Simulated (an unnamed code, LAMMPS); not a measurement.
# Molecular dynamics of liquid methanol at 298 K (96 atoms), part 2 of 3

Wanted: a short trajectory of liquid methanol at 298 K (96 atoms) with its pair distributions.

unnamed code; Kohn-Sham DFT, LDA, PAW (set soft_2), plane waves.

The cell: 16 C, 16 O and 64 H. The network of contacts between molecules at the start is that of the classical potential that made the cell. The functional has no dispersion term. The density was typed from a rule of thumb and may lie off the real one at this temperature. Only the Γ point is sampled, in a cell whose shortest periodic width is 10 Å.

So far. Step 3 (Single point at the start): The r.m.s. force component of 0.82 eV/Å sets the starting point.

**4. Dynamics at 298 K**

A Langevin thermostat couples each atom to a heat bath, at the price of damped dynamics. The time step is 0.5 fs, short enough for the stretching of bonds to hydrogen.

File input.yaml:

```yaml
crystal:
  lattice:
    - [10.24796, 0.0, 0.0]
    - [0.0, 10.24796, 0.0]
    - [0.0, 0.0, 10.24796]
  atoms:
    [... the 96 atom lines of step 3 ...]
kpoints:
  mp_grid: { grid: [1, 1, 1] }
hamiltonian:
  xc: lda
scf:
  occupations: { method: fermi_dirac, width: 0.05 }
output:
  forces: true
md:
  timestep: 0.5
  n_steps: 934
  ensemble: nvt_langevin
  temperature: 298
  initial_velocities: maxwell_boltzmann
  seed: 5768
```

On the command line:

```sh
> dft run input.yaml --threads 4 --pin off --max-ram 8192MiB --backend cpu --events-out ev --progress --plain --runs-dir out
```

Numbers of over 12 decimals in the logs are rounded to 6 here.

What it wrote:

```text
Warning: md: disabling space-group detection — thermal motion breaks the input geometry's symmetry, so no spatial operation reduces the k-mesh or symmetrises the density; time reversal is kept, so that k and −k are solved as one point where they differ and the mesh holds both, and exact exchange and, on two spinor components, a DFT+U term hold to it where the run has them: [...]
[...]
Crystal: 96 atoms, lattice volume = 1076.248 Å³
Basis set: ecut = 420 eV, 21079 PW (Γ)
Bands: 208, of which v1, the nominal top of the filled ones, is band 112 counted from 1 (111 counted from 0)
Symmetry: 1 space group operations
k-points: 1
[...]
SCF iter   1: F=—  HF=-13767.506064 eV  |F-HF|=—  |Δ(HF+E_count)|=         —  Δρ=8.63e-3  dr2=5.09e-1  ethr=1.77e-3  ⟨swp⟩=6.0  Hψ=968  notcnv=0  defer=35
[...]
SCF iter   9: F=-13767.333475 eV  HF=-13767.333475 eV  |F-HF|=3.82e-8  |Δ(HF+E_count)|=   7.20e-7  Δρ=2.70e-6  dr2=8.20e-8  ethr=4.29e-11  ⟨swp⟩=5.0  Hψ=566  notcnv=0
SCF 1 converged in 9 iterations: F = -13767.333475 eV  dr2 = 8.20e-8
[...]
md step     0: t =     0.00 fs  T =   294.9 K  F+E_penalty+E_count = -13767.33347546 eV  E_kin = 3.659351 eV  (9 SCF iters)
[... from here on, the SCF cycles and remarks between the steps are left out ...]
md step     1: t =     0.50 fs  T =   297.1 K  F+E_penalty+E_count = -13767.34548756 eV  E_kin = 3.687152 eV  (8 SCF iters)
md step     2: t =     1.00 fs  T =   295.3 K  F+E_penalty+E_count = -13767.32875920 eV  E_kin = 3.664453 eV  (8 SCF iters)
md step     3: t =     1.50 fs  T =   296.1 K  F+E_penalty+E_count = -13767.30526746 eV  E_kin = 3.673957 eV  (8 SCF iters)
md step     4: t =     2.00 fs  T =   295.1 K  F+E_penalty+E_count = -13767.29195233 eV  E_kin = 3.662394 eV  (8 SCF iters)
md step     5: t =     2.50 fs  T =   296.7 K  F+E_penalty+E_count = -13767.30142307 eV  E_kin = 3.681376 eV  (5 SCF iters)
md step     6: t =     3.00 fs  T =   305.8 K  F+E_penalty+E_count = -13767.33893095 eV  E_kin = 3.794208 eV  (6 SCF iters)
md step     7: t =     3.50 fs  T =   313.1 K  F+E_penalty+E_count = -13767.39548152 eV  E_kin = 3.885282 eV  (6 SCF iters)
md step     8: t =     4.00 fs  T =   316.1 K  F+E_penalty+E_count = -13767.44912165 eV  E_kin = 3.922733 eV  (6 SCF iters)
md step     9: t =     4.50 fs  T =   316.4 K  F+E_penalty+E_count = -13767.47839992 eV  E_kin = 3.925599 eV  (5 SCF iters)
md step    10: t =     5.00 fs  T =   317.0 K  F+E_penalty+E_count = -13767.48624533 eV  E_kin = 3.933034 eV  (8 SCF iters)
md step    11: t =     5.50 fs  T =   318.6 K  F+E_penalty+E_count = -13767.49054352 eV  E_kin = 3.953528 eV  (6 SCF iters)
md step    12: t =     6.00 fs  T =   319.4 K  F+E_penalty+E_count = -13767.50074945 eV  E_kin = 3.963457 eV  (6 SCF iters)
md step    13: t =     6.50 fs  T =   322.7 K  F+E_penalty+E_count = -13767.52530642 eV  E_kin = 4.004510 eV  (6 SCF iters)
md step    14: t =     7.00 fs  T =   332.0 K  F+E_penalty+E_count = -13767.56623027 eV  E_kin = 4.119328 eV  (5 SCF iters)
md step    15: t =     7.50 fs  T =   338.4 K  F+E_penalty+E_count = -13767.61667009 eV  E_kin = 4.199395 eV  (5 SCF iters)
md step    16: t =     8.00 fs  T =   342.6 K  F+E_penalty+E_count = -13767.67382620 eV  E_kin = 4.251038 eV  (6 SCF iters)
md step    17: t =     8.50 fs  T =   343.4 K  F+E_penalty+E_count = -13767.72383643 eV  E_kin = 4.261481 eV  (6 SCF iters)
md step    18: t =     9.00 fs  T =   344.9 K  F+E_penalty+E_count = -13767.73986795 eV  E_kin = 4.279819 eV  (6 SCF iters)
md step    19: t =     9.50 fs  T =   346.4 K  F+E_penalty+E_count = -13767.70007705 eV  E_kin = 4.298400 eV  (6 SCF iters)
md step    20: t =    10.00 fs  T =   332.4 K  F+E_penalty+E_count = -13767.59981347 eV  E_kin = 4.125281 eV  (8 SCF iters)
md step    21: t =    10.50 fs  T =   326.2 K  F+E_penalty+E_count = -13767.46741379 eV  E_kin = 4.047888 eV  (6 SCF iters)
md step    22: t =    11.00 fs  T =   317.2 K  F+E_penalty+E_count = -13767.33564741 eV  E_kin = 3.936641 eV  (5 SCF iters)
md step    23: t =    11.50 fs  T =   311.6 K  F+E_penalty+E_count = -13767.23556519 eV  E_kin = 3.867055 eV  (6 SCF iters)
[...]
md step   927: t =   463.50 fs  T =   302.4 K  F+E_penalty+E_count = -13769.15298980 eV  E_kin = 3.751978 eV  (5 SCF iters)
md step   928: t =   464.00 fs  T =   292.9 K  F+E_penalty+E_count = -13769.07897519 eV  E_kin = 3.634511 eV  (5 SCF iters)
md step   929: t =   464.50 fs  T =   287.7 K  F+E_penalty+E_count = -13769.04368759 eV  E_kin = 3.570430 eV  (5 SCF iters)
md step   930: t =   465.00 fs  T =   283.1 K  F+E_penalty+E_count = -13769.05516973 eV  E_kin = 3.512417 eV  (7 SCF iters)
md step   931: t =   465.50 fs  T =   291.2 K  F+E_penalty+E_count = -13769.11963515 eV  E_kin = 3.613990 eV  (5 SCF iters)
md step   932: t =   466.00 fs  T =   302.2 K  F+E_penalty+E_count = -13769.23256603 eV  E_kin = 3.750265 eV  (5 SCF iters)
md step   933: t =   466.50 fs  T =   307.3 K  F+E_penalty+E_count = -13769.35900851 eV  E_kin = 3.813088 eV  (5 SCF iters)
md step   934: t =   467.00 fs  T =   312.8 K  F+E_penalty+E_count = -13769.47318304 eV  E_kin = 3.881394 eV  (7 SCF iters)
SCF converged after 7 iterations
Free energy (F): -13769.473183 eV
[...]
Internal energy: -13769.473183 eV  (E = F + TS)
E sigma→0 (E₀):  -13769.473183 eV
Fermi energy:    0.090190 eV
[...]
--- Forces (eV/Å), atoms counted from 1 ---
  atom   1  C     -0.14000226    -1.40554696    -1.53408121
  atom   2  O     -1.74048916     1.93483225     0.65440803
  atom   3  H      0.95375734    -0.44396881     0.30046632
  atom   4  H     -0.01783920     0.06060525     0.56753768
  atom   5  H      0.64035396     0.34979618     0.21091785
  atom   6  H      0.33455680    -0.40979092    -0.59261439
  atom   7  C     -0.80976607     1.45555145    -1.26369170
  atom   8  O      0.33588222     0.75662411    -1.47364264
  atom   9  H      0.30145390    -0.51687898     0.96308738
  atom  10  H     -0.52260854    -0.09001458     0.34983132
  atom  11  H      0.52675423     0.07649469    -0.14780849
  atom  12  H      0.42355543    -1.67508960     1.89308334
  atom  13  C      0.73801486    -1.69314877    -0.27207135
  atom  14  O     -1.12064585     0.81276727    -0.21527501
[...]
atom  95  H      0.74842708     0.05952994     0.73840934
  atom  96  H     -0.92789901     0.58301773     0.65733657
  max |Σ_I F_I| component: 2.24e-4 eV/Å
--- MD trajectory: 934 steps, t = 0.0 → 467.0 fs ---
  final state: T = 312.8 K   F+E_penalty+E_count = -13769.47318304 eV   E_kin = 3.881394 eV
```

It took 34 min on 4 threads of Arm Neoverse V2, shared host; peak memory 0.98 GiB.

The program notes that it switched symmetry off.

Rows from the run:

```
time (fs)  T (K)  potential (meV/atom)
      0.0    295                   0.0
     31.0    338                  -6.1
     62.5    342                 -11.7
     93.5    335                 -14.5
    124.5    273                  -8.5
    155.5    326                 -15.9
    187.0    288                 -20.4
    218.0    268                 -20.4
    249.0    279                 -24.5
    280.0    279                 -22.2
    311.5    285                 -24.2
    342.5    315                 -24.2
    373.5    294                 -19.3
    404.5    284                 -24.6
    436.0    254                 -19.8
    467.0    313                 -22.3
```

Mean square displacement from the first frame to the last: C 1.0 Å², O 1.00 Å², H 2.4 Å².

Table of mean square displacement by time lag:

```
time lag (fs)   C (Å²)  H (Å²)   O (Å²)
          0.5   1.7e-5  1.8e-4   1.4e-5
         10.0  0.00506  0.0352  0.00481
         19.5   0.0145  0.0615   0.0156
         29.5   0.0292   0.102   0.0321
         49.0   0.0732   0.226   0.0770
         58.5   0.0981   0.300    0.102
         68.0    0.125   0.368    0.129
         78.0    0.156   0.450    0.160
         87.5    0.184   0.521    0.189
         97.5    0.215   0.596    0.221
        107.0    0.245   0.673    0.252
        126.5    0.303   0.798    0.314
        136.0    0.330   0.860    0.344
        146.0    0.358   0.916    0.374
        155.5    0.384   0.976    0.403
        165.5    0.411    1.03    0.432
        175.0    0.437    1.08    0.458
        184.5    0.463    1.13    0.483
        204.0    0.517    1.24    0.531
        214.0    0.546    1.29    0.553
        223.5    0.573    1.34    0.573
        233.5    0.602    1.39    0.593
```

The drift taken off is the plain mean over atoms, not the centre of mass, so with hydrogen in the cell the heavy atoms' values at short lags are too large.

Over the second half of 467 fs the temperature averages 294 K with swings of 22 K r.m.s. From first frame to last H has the largest mean square displacement, 2.4 Å² at the end; the farthest move is 3.06 Å. The run spans 0.47 ps, too short for its means to be equilibrium values.

**5. Local order late in the run**

The g(r) is a mean over the second half; what follows it is taken at the last frame.

Bonds before and after, by the cutoffs listed below:

```
pair  bonds before  bonds after  mean before (Å)  mean after (Å)  spread before (Å)  spread after (Å)
 H-C            48           48            1.097           1.108              0.030             0.024
 H-O            16           16            0.991           1.017              0.015             0.040
 C-O            16           16            1.421           1.408              0.025             0.029
```

Density 0.791 g/cm³, 11.21 Å³ an atom.

Mean of 13 frames. Pair distribution functions g(r), in bins of 0.2 Å:

```
r (Å)  total   H-H    H-C   H-O   C-C   C-O   O-O
 0.90   0.41  0.00   0.00  1.86  0.00  0.00  0.00
 1.10   4.63  0.00  16.30  4.56  0.00  0.00  0.00
 1.30   0.37  0.00   0.04  0.25  0.00  5.50  0.00
 1.50   0.75  0.00   0.00  1.39  0.00  8.00  0.00
 1.70   1.00  1.77   0.00  0.97  0.00  0.00  0.00
 1.90   1.06  1.58   1.08  0.53  0.00  0.00  0.00
 2.10   1.45  0.81   0.66  4.24  0.00  0.00  0.00
 2.30   0.64  1.19   0.30  0.19  0.00  0.00  0.23
 2.50   0.83  1.14   0.54  0.30  0.00  0.00  4.89
 2.70   0.81  1.08   0.69  0.47  0.00  0.00  2.78
 2.90   0.87  1.15   0.75  0.71  0.00  0.47  0.16
 3.10   0.86  0.78   1.05  0.84  0.13  1.66  0.00
 3.30   0.91  0.79   0.99  0.88  0.80  2.25  0.00
 3.50   0.96  0.92   0.94  1.03  1.56  1.31  0.06
 3.70   0.98  0.96   1.01  0.94  1.93  0.92  0.41
 3.90   1.00  0.99   1.07  0.99  1.84  0.54  0.56
 4.10   1.02  0.99   1.02  1.11  1.76  0.54  0.95
 4.30   1.04  1.01   1.15  1.12  1.30  0.55  0.87
 4.50   1.06  1.08   1.17  0.97  1.33  0.88  0.88
 4.70   1.01  1.04   1.05  0.93  0.81  1.14  0.85
 4.90   0.97  0.97   0.98  0.92  0.67  1.18  1.12
```

Bonds by pair of elements; cutoffs follow the first minimum of g(r), held within bounds set by covalent radii, and pairs that aren't listed don't count as bonded:

```
pair A-B  cutoff (Å)  bonds  mean length (Å)  spread (Å)  shortest (Å)  B about A  A about B
     H-C        1.34     48             1.11       0.024          1.07       0.75          3
     H-O        1.21     16             1.02        0.04         0.948       0.25          1
     C-O        1.73     16             1.41       0.029          1.34          1          1
```

How many atoms have how many bonded neighbours:

```
element  mean   1   2   4
      C     4   0   0  16
      H     1  64   0   0
      O     2   0  16   0
```

Bond angles, per cent of each kind in bins of 5°:

```
angle (°)  H-C-H  H-C-O  C-O-H
   95–100    2.1    2.1    0.0
  100–105   22.9    8.3   25.0
  105–110   45.8   33.3   31.2
  110–115   25.0   33.3   37.5
  115–120    4.2   14.6    0.0
  120–125    0.0    8.3    6.2
```

Bond angles (no mean is given where the spread exceeds 20°):

```
angle  count  mean (°)  spread (°)
H-C-H     48       108         4.1
H-C-O     48       111         4.9
C-O-H     16       109         5.1
```

First main peaks of g(r), for some of the pairs, lie near 1.8 Å (H-H), 1.1 Å (H-C), 1.0 Å (H-O), 1.4 Å (C-O) and 2.6 Å (O-O). By these cutoffs all C atoms have 4, all H atoms have 1 and all O atoms have 2 bonded neighbours. The H-C-H angle averages 108° with a spread of 4°.

(Part 2 of 3 ends here.)

[Logs are printed without paths, hosts, clocks, repeated set-up lines and the standing remarks that a program may print on its own settings, such as how far it seeks lower states.]

[Hosts, paths, dates, database ids (printed as entryN), source tags and the programs' standing remarks are cut or masked in the printed files.]
